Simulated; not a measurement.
# NaF/CaO: short-period superlattices, part 4 of 5

Aim: gap, minibands and decay constants of NaF/CaO superlattices of several periods. The crystals are NaF rock salt(001) and CaO rock salt(001), on a common net of side 3.323 Å (+0.0 % and -2.7 % against typed lattice constants near PBE's). Layer spacings come from each crystal relaxed along the normal on that net, and the joins take the mean spacing. The stacks are then relaxed. The first steps treat the bulk crystals alone.

PBE DFT, plane waves, PAW files (the session's first sound run).

So far, gap on path (eV): step 3 (band edges, strain -0.0001, crystal NaF rock salt(001)) 6.09; step 5 (band edges, strain -0.027, crystal CaO rock salt(001)) 3.58; step 7 (band edges of the superlattice, atomic layers of each crystal 2×1, k-mesh 8×8×4) 3.24; step 10 (band edges of the superlattice, atomic layers of each crystal 1×3, k-mesh 8×8×4) 3.91.

## Step 11: Minibands and complex bands along the stacking, atomic layers of each crystal 1×3

This step: PBE DFT, plane waves, PAW files; complex bands by layer matching along the plane's normal.

The whole cell is now the period, so open channels are minibands and Im kz is the decay through the stack.

Input file input.yaml:

```yaml
crystal:
  lattice:
    - [3.323, 0.0, 0.0]
    - [0.0, 3.323, 0.0]
    - [0.0, 0.0, 9.7179037319]
  atoms:
    - { symbol: F, position: [0.0, 0.0, 0.0] }
    - { symbol: Na, position: [0.5, 0.5, 0.0] }
    - { symbol: O, position: [0.5, 0.5, 0.2506895013] }
    - { symbol: Ca, position: [0.0, 0.0, 0.2504173844] }
    - { symbol: O, position: [0.0, 0.0, 0.5] }
    - { symbol: Ca, position: [0.5, 0.5, 0.5] }
    - { symbol: O, position: [0.5, 0.5, 0.7493104987] }
    - { symbol: Ca, position: [0.0, 0.0, 0.7495826156] }
kpoints:
  mp_grid: { grid: [8, 8, 4] }
scf:
  occupations: { method: fixed }
  max_iter: 120
hamiltonian:
  xc: pbe
output:
  eigenvalues: true
  transmission:
    leads: [[0, 0]]
    kpoints: [[0.0, 0.0], [0.5, 0.0]]
    e_range: [-1.5, 5.41]
    de: 0.1
```

Launch:

```console
$ dft run input.yaml --threads 4 --pin off --max-ram 10240MiB --backend cpu --events-out ev --progress --plain --runs-dir out
```

Numbers of over 12 decimals in the logs are rounded to 6 here.

Log:

```text
[...]
Crystal: 8 atoms, lattice volume = 107.308 Å³
Basis set: ecut = 420 eV, 2105 PW (Γ)
Bands: 40, of which v1, the nominal top of the filled ones, is band 32 counted from 1 (31 counted from 0)
Symmetry: 16 space group operations
[...]
k-points: 45 of 256
[...]
SCF iter   1: F=—  HF=-9460.334692 eV  |F-HF|=—  |Δ(HF+E_count)|=         —  Δρ=1.07e-3  dr2=9.06e-4  ethr=1.77e-3  ⟨swp⟩=4.8  Hψ=7061  notcnv=0  defer=243
[...]
SCF iter   7: F=-9460.335122 eV  HF=-9460.335122 eV  |F-HF|=6.20e-9  |Δ(HF+E_count)|=   3.24e-8  Δρ=3.04e-6  dr2=9.55e-9  ethr=1.56e-10  ⟨swp⟩=12.0  Hψ=8454  notcnv=0
SCF 1 converged in 7 iterations: F = -9460.335122 eV  dr2 = 9.55e-9
[...]
transmission: 16 of 32 steps passed
transmission: 32 of 32 steps passed
SCF converged after 7 iterations
Free energy (F): -9460.335122 eV
[...]
Internal energy: -9460.335122 eV  (E = F + TS)
E sigma→0 (E₀):  -9460.335122 eV
Fermi energy:    7.021184 eV
[...]
--- Band table (eV; the first three rows and the last of 45) ---
  k-point 0: bands = [... 28 lower, 6.8996, 6.8996, 7.0212, 7.0212, 10.9335, 11.0202, 11.6868, 12.6123, ... 4 higher]
  k-point 1: bands = [... 28 lower, 6.9037, 6.9037, 7.0167, 7.0167, 10.9448, 11.2683, 11.6542, 12.6402, ... 4 higher]
  k-point 2: bands = [... 28 lower, 6.9082, 6.9082, 7.0119, 7.0119, 10.9567, 11.6222, 11.6241, 12.5783, ... 4 higher]
  k-point 44: bands = [... 28 lower, 6.1930, 6.4758, 6.4927, 6.4927, 11.2816, 11.2816, 12.6397, 12.6397, ... 4 higher]
--- Transmission ---
  basis      : 97 plane waves across, 16 finite elements along
  points     : 2, as listed
[...]
crystal 0  : F1Na1Ca3O3, at the sites [0, 0], period 9.7179 Å: whole cells are its period
[...]
channels       : 0.000000e0 a spin
[...]
slowest decay  : 0.3196 /Å at (0.0000, 0.0000)
```

Wall time 6 s (4 threads of Arm Neoverse V2, shared host); peak memory 0.48 GiB.

Numbers from this step:

```yaml
decay_constant_at_the_filling_level_zone_centre: 0.3196 Å⁻¹
decay_constant_at_the_filling_level_slowest_listed_point: 0.3196 Å⁻¹
```

Lower lead, k parallel (0, 0); values up to 1.5 1/Å, a degenerate pair printed once or twice; energies at which all values exceed this have no row. The Im kz of the slowest decaying states by energy, zero at the highest filled level on the SCF mesh:

```
energy (eV)  decay 1 (Å⁻¹)  decay 2 (Å⁻¹)  decay 3 (Å⁻¹)  decay 4 (Å⁻¹)
      -1.50          0.317           1.02           1.21           1.40
      -1.20         0.0714          0.460           1.02           1.13
      -0.90         0.0779          0.523           1.01           1.01
      -0.70          0.552          0.912           1.00           1.32
      -0.40         0.0897          0.586          0.772          0.839
      -0.10          0.200          0.205          0.611           1.04
       0.00         0.0511          0.226          0.618           1.09
       0.20          0.257          0.547          0.631           1.14
       0.40          0.280          0.642          0.645           1.18
       0.70          0.302          0.656          0.717           1.14
       1.00          0.316          0.667          0.754           1.10
       1.30          0.324          0.675          0.775           1.05
       1.50          0.325          0.680          0.783           1.02
       1.80          0.323          0.685          0.789          0.971
       2.10          0.317          0.689          0.790          0.917
       2.40          0.305          0.691          0.787          0.858
       2.60          0.294          0.692          0.782          0.814
       2.90          0.273          0.692          0.741          0.773
       3.20          0.243          0.654          0.690          0.761
       3.50          0.200          0.541          0.688          0.746
       3.70          0.160          0.432          0.685          0.734
       4.00          0.243          0.680          0.714           1.15
       4.30          0.300          0.673          0.691           1.11
       4.60         0.0252          0.665          0.665           1.07
       4.80         0.0795          0.230          0.645          0.658
       5.10         0.0951          0.298          0.611          0.646
       5.40         0.0694          0.262          0.571          0.631
```

Lower lead, k parallel (0.5, 0); values up to 1.5 1/Å, a degenerate pair printed once or twice; energies at which all values exceed this have no row. The Im kz of the slowest decaying states by energy, zero at the highest filled level on the SCF mesh:

```
energy (eV)  decay 1 (Å⁻¹)  decay 2 (Å⁻¹)  decay 3 (Å⁻¹)  decay 4 (Å⁻¹)
      -1.50          0.515          0.578          0.691          0.770
      -1.20          0.146          0.147          0.462          0.668
      -0.90          0.245          0.423          0.742          0.822
      -0.70          0.400          0.465          0.759          0.861
      -0.40          0.500          0.512          0.766          0.897
      -0.10          0.522          0.589          0.759          0.919
       0.00          0.527          0.613          0.752          0.925
       0.20          0.537          0.668          0.726          0.930
       0.40          0.545          0.708          0.933          0.940
       0.70          0.553          0.720          0.934          0.946
       1.00          0.560          0.728          0.932          0.949
       1.30          0.564          0.732          0.927          0.949
       1.50          0.565          0.734          0.922          0.948
       1.80          0.567          0.734          0.913          0.944
       2.10          0.566          0.732          0.901          0.938
       2.40          0.564          0.728          0.888          0.931
       2.60          0.562          0.724          0.878          0.925
       2.90          0.557          0.716          0.861          0.915
       3.20          0.551          0.707          0.842          0.904
       3.50          0.543          0.695          0.822          0.891
       3.70          0.537          0.686          0.807          0.881
       4.00          0.526          0.671          0.784          0.865
       4.30          0.513          0.654          0.758          0.848
       4.60          0.498          0.634          0.730          0.828
       4.80          0.486          0.618          0.709          0.814
       5.10          0.466          0.592          0.676          0.791
       5.40          0.442          0.561          0.639          0.765
```

At the listed wavevectors the last open channel is at -0.50 eV and the next at +4.00 eV on the grid, wider than the gap, since narrow bands can fall between grid energies. At +2.00 eV, the grid energy nearest the filling level (the middle of the gap on the SCF mesh), the slowest state at the listed wavevectors decays with κ = 0.320 Å⁻¹, its amplitude falling by e over 3.1 Å.

## Step 12: Relaxation, stack NaF 1 / CaO 4, atomic layers of each crystal 1×4

This step: PBE DFT, plane waves, PAW files.

System of this step: NaF (1) / CaO (4). The cell holds 10 atoms: 1 F, 1 Na, 4 O and 4 Ca. Its edges and angles: a = 3.323 Å, b = 3.323 Å, c = 12.398 Å, α = 82.3°, β = 82.3°, γ = 90.0°. Regions: 0: NaF, 2 atoms (1 F and 1 Na); 1: CaO, 8 atoms (4 O and 4 Ca). The structure's axis is c.

The stack is relaxed at a fixed cell, since the spacings at the joins were only estimated. The total length stays as laid.

Input file input.yaml:

```yaml
crystal:
  lattice:
    - [3.323, 0.0, 0.0]
    - [0.0, 3.323, 0.0]
    - [1.6615, 1.6615, 12.1738053371]
  atoms:
    - { symbol: F, position: [0.0, 0.0, 0.0] }
    - { symbol: Na, position: [0.5, 0.5, 0.0] }
    - { symbol: O, position: [0.4013024197, 0.4013024197, 0.1973951607] }
    - { symbol: Ca, position: [-0.0986975803, -0.0986975803, 0.1973951607] }
    - { symbol: O, position: [-0.1995658601, -0.1995658601, 0.3991317202] }
    - { symbol: Ca, position: [0.3004341399, 0.3004341399, 0.3991317202] }
    - { symbol: O, position: [0.1995658601, 0.1995658601, 0.6008682798] }
    - { symbol: Ca, position: [-0.3004341399, -0.3004341399, 0.6008682798] }
    - { symbol: O, position: [-0.4013024197, -0.4013024197, 0.8026048393] }
    - { symbol: Ca, position: [0.0986975803, 0.0986975803, 0.8026048393] }
kpoints:
  mp_grid: { grid: [8, 8, 2] }
scf:
  occupations: { method: fixed }
  max_iter: 120
hamiltonian:
  xc: pbe
output:
  eigenvalues: false
  forces: true
relax:
  f_tol: 0.02
  max_steps: 40
```

Log:

```text
[...]
Crystal: 10 atoms, lattice volume = 134.427 Å³
Basis set: ecut = 420 eV, 2669 PW (Γ), exchange–correlation on 48×48×180 points (8 copies of the dense FFT grid, shifted against one another)
Bands: 50, of which v1, the nominal top of the filled ones, is band 40 counted from 1 (39 counted from 0)
Symmetry: 4 space group operations
k-points: 42 of 128
[...]
- { symbol: O, position: [0.399746, 0.399746, 0.200507] }
    - { symbol: Ca, position: [-0.100067, -0.100067, 0.200135] }
    - { symbol: O, position: [-0.199553, -0.199553, 0.399106] }
    - { symbol: Ca, position: [0.300315, 0.300315, 0.399369] }
    - { symbol: O, position: [0.199553, 0.199553, 0.600894] }
    - { symbol: Ca, position: [-0.300315, -0.300315, 0.600631] }
    - { symbol: O, position: [-0.399746, -0.399746, 0.799493] }
    - { symbol: Ca, position: [0.100067, 0.100067, 0.799865] }
[...]
[key lines of the parts left out:]
SCF converged after 3 iterations
Free energy (F): -11848.025717 eV
Fermi energy:    7.217056 eV
```

Wall time 10 s (4 threads); peak memory 0.57 GiB.

Relaxation path:

```
step  energy less that of the first step (eV)  largest force component (eV/Å)
   1                                   0.0000                          0.1517
   2                                  -0.0075                          0.0898
   3                                  -0.0076                          0.0965
   4                                  -0.0091                          0.0177
   5                                  -0.0091                          0.0175
```

The atoms that moved most (Å):

```
atom     dx     dy      dz  length
  O3  0.000  0.000   0.038   0.038
  O9  0.000  0.000  -0.038   0.038
 Ca4  0.000  0.000   0.033   0.033
Ca10  0.000  0.000  -0.033   0.033
```

The largest force component on a free atom ends at 0.018 eV/Å.

## Step 13: Band edges of the superlattice, atomic layers of each crystal 1×4, k-mesh 8×8×2

Another period, with its own band edges.

Input file input.yaml:

```yaml
crystal:
  lattice:
    - [3.323, 0.0, 0.0]
    - [0.0, 3.323, 0.0]
    - [1.6615, 1.6615, 12.1738053371]
  atoms:
    - { symbol: F, position: [0.0, 0.0, 0.0] }
    - { symbol: Na, position: [0.5, 0.5, 0.0] }
    - { symbol: O, position: [0.3997463679, 0.3997463679, 0.2005074205] }
    - { symbol: Ca, position: [-0.1000674543, -0.1000674543, 0.2001350126] }
    - { symbol: O, position: [-0.1995529388, -0.1995529388, 0.399105603] }
    - { symbol: Ca, position: [0.3003153784, 0.3003153784, 0.3993690259] }
    - { symbol: O, position: [0.1995529388, 0.1995529388, 0.600894397] }
    - { symbol: Ca, position: [-0.3003153784, -0.3003153784, 0.6006309741] }
    - { symbol: O, position: [-0.3997463679, -0.3997463679, 0.7994925795] }
    - { symbol: Ca, position: [0.1000674543, 0.1000674543, 0.7998649874] }
kpoints:
  mp_grid: { grid: [8, 8, 2] }
  band_path: { path: [VBM, CBM], npoints: 24 }
scf:
  occupations: { method: fixed }
  max_iter: 120
hamiltonian:
  xc: pbe
output:
  eigenvalues: true
  write_potential: true
  write_density: true
  volumetric_format: npy
```

Log:

```text
[...]
Crystal: 10 atoms, lattice volume = 134.427 Å³
Basis set: ecut = 420 eV, 2669 PW (Γ)
Bands: 50, of which v1, the nominal top of the filled ones, is band 40 counted from 1 (39 counted from 0)
Symmetry: 4 space group operations
k-points: 42 of 128
[...]
--- Band table (eV; the first three rows and the last of 42) ---
  k-point 0: bands = [... 36 lower, 7.1388, 7.1389, 7.2171, 7.2171, 11.0699, 11.2930, 11.5035, 12.2873, ... 6 higher]
  k-point 1: bands = [... 36 lower, 7.1478, 7.1478, 7.2098, 7.2098, 11.0572, 11.5428, 11.6333, 12.2310, ... 6 higher]
  k-point 2: bands = [... 36 lower, 6.8124, 6.8831, 6.9569, 7.0221, 11.5200, 11.6425, 11.9231, 12.6376, ... 6 higher]
  k-point 41: bands = [... 36 lower, 6.5958, 6.6801, 6.7248, 6.7514, 11.1710, 11.2569, 12.2224, 12.4241, ... 6 higher]
[key lines of the parts left out:]
SCF converged after 7 iterations
Free energy (F): -11848.026061 eV
Fermi energy:    7.217138 eV
```

Run time: 16 s. Hardware: 4 threads; peak memory 0.53 GiB.

Electronic bands along the path, in eV, zero at the Fermi level (highest filled level under fixed occupations); v1 is the highest filled band, c1 the lowest empty one:

```
  point     v4     v3     v2     v1    c1    c2    c3    c4
    VBM  -0.08  -0.08   0.00   0.00  3.85  4.08  4.29  5.07
halfway  -0.07  -0.07   0.00   0.00  3.85  4.22  4.31  5.04
    CBM  -0.07  -0.07  -0.01  -0.01  3.84  4.33  4.42  5.01
```

The searched edges give 3.84 eV, as on the mesh.

For the gap on path, step 7 gave 3.24 eV; this run, with 10 atoms and atomic layers of each crystal 1×4, gives 3.84 eV.

## Step 14: Minibands and complex bands along the stacking, atomic layers of each crystal 1×4, k-mesh 8×8×2

This step: PBE DFT, plane waves, PAW files; complex bands by layer matching along the plane's normal.

The whole cell is now the period, so open channels are minibands and Im kz is the decay through the stack.

Changes to input.yaml since step 13:

```diff
@@ -18,3 +18,2 @@
   mp_grid: { grid: [8, 8, 2] }
-  band_path: { path: [VBM, CBM], npoints: 24 }
 scf:
@@ -26,4 +25,6 @@
   eigenvalues: true
-  write_potential: true
-  write_density: true
-  volumetric_format: npy
+  transmission:
+    leads: [[0, 0]]
+    kpoints: [[0.0, 0.0], [0.5, 0.0]]
+    e_range: [-1.5, 5.34]
+    de: 0.1
```

Log:

```text
[...]
Crystal: 10 atoms, lattice volume = 134.427 Å³
Basis set: ecut = 420 eV, 2669 PW (Γ)
Bands: 50, of which v1, the nominal top of the filled ones, is band 40 counted from 1 (39 counted from 0)
Symmetry: 4 space group operations
k-points: 42 of 128
[...]
k-point 41: bands = [... 36 lower, 6.5958, 6.6801, 6.7248, 6.7514, 11.1710, 11.2569, 12.2224, 12.4241, ... 6 higher]
--- Transmission ---
  basis      : 97 plane waves across, 20 finite elements along
  points     : 2, as listed
[...]
crystal 0  : Ca4O4F1Na1, at the sites [0, 0], period 12.1738 Å: whole cells are its period
[...]
channels       : 0.000000e0 a spin
[...]
slowest decay  : 0.3173 /Å at (0.0000, 0.0000)
[key lines of the parts left out:]
SCF converged after 7 iterations
Free energy (F): -11848.026061 eV
Fermi energy:    7.217138 eV
```

The job ended after 7.8 s (4 threads; peak memory 0.54 GiB).

Lower lead, k parallel (0, 0); values up to 1.48 1/Å, a degenerate pair printed once or twice; energies at which all values exceed this have no row. Im kz of the slowest decaying states against energy, zero at the highest filled level on the SCF mesh:

```
energy (eV)  decay 1 (Å⁻¹)  decay 2 (Å⁻¹)  decay 3 (Å⁻¹)  decay 4 (Å⁻¹)
      -1.50         0.0834          0.294          0.989          0.989
      -1.20          0.425          0.938           1.13           1.35
      -1.00         0.0358          0.472          0.902          0.902
      -0.70         0.0612          0.522          0.848          0.967
      -0.40          0.558          0.706          0.706          0.768
      -0.10          0.181          0.218          0.218          0.586
       0.00         0.0432         0.0445          0.205          0.594
       0.10          0.224          0.416          0.416          0.601
       0.40          0.264          0.611          0.611          0.620
       0.70          0.290          0.635          0.685          0.685
       0.90          0.301          0.643          0.713          0.713
       1.20          0.313          0.653          0.740           1.04
       1.50          0.318          0.661          0.755          0.992
       1.80          0.318          0.668          0.762          0.941
       2.00          0.316          0.671          0.764          0.904
       2.30          0.308          0.674          0.762          0.844
       2.60          0.295          0.676          0.756          0.778
       2.90          0.277          0.677          0.702          0.747
       3.10          0.260          0.643          0.677          0.739
       3.40          0.228          0.534          0.675          0.725
       3.70          0.179          0.362          0.673          0.707
       3.90          0.128          0.212          0.671          0.694
       4.20          0.197          0.667          0.671           1.08
       4.50         0.0634          0.224          0.645          0.662
       4.80          0.101          0.223          0.614          0.656
       5.00         0.0782         0.0966          0.591          0.652
       5.30         0.0458          0.225          0.552          0.647
```

At the listed wavevectors the last open channel is at -0.40 eV and the next at +4.10 eV on the grid, wider than the gap, since narrow bands can fall between grid energies. At +1.90 eV, the grid energy nearest the filling level (the middle of the gap on the SCF mesh), the slowest state at the listed wavevectors decays with κ = 0.317 Å⁻¹, its amplitude falling by e over 3.2 Å.

(Continued in part 5 of 5.)

[Logs are printed without paths, hosts, clocks, repeated set-up lines and the standing remarks that a program may print on its own settings, such as how far it seeks lower states.]

[Hosts, paths, dates, database ids (printed as entryN), source tags and the programs' standing remarks are cut or masked in the printed files.]
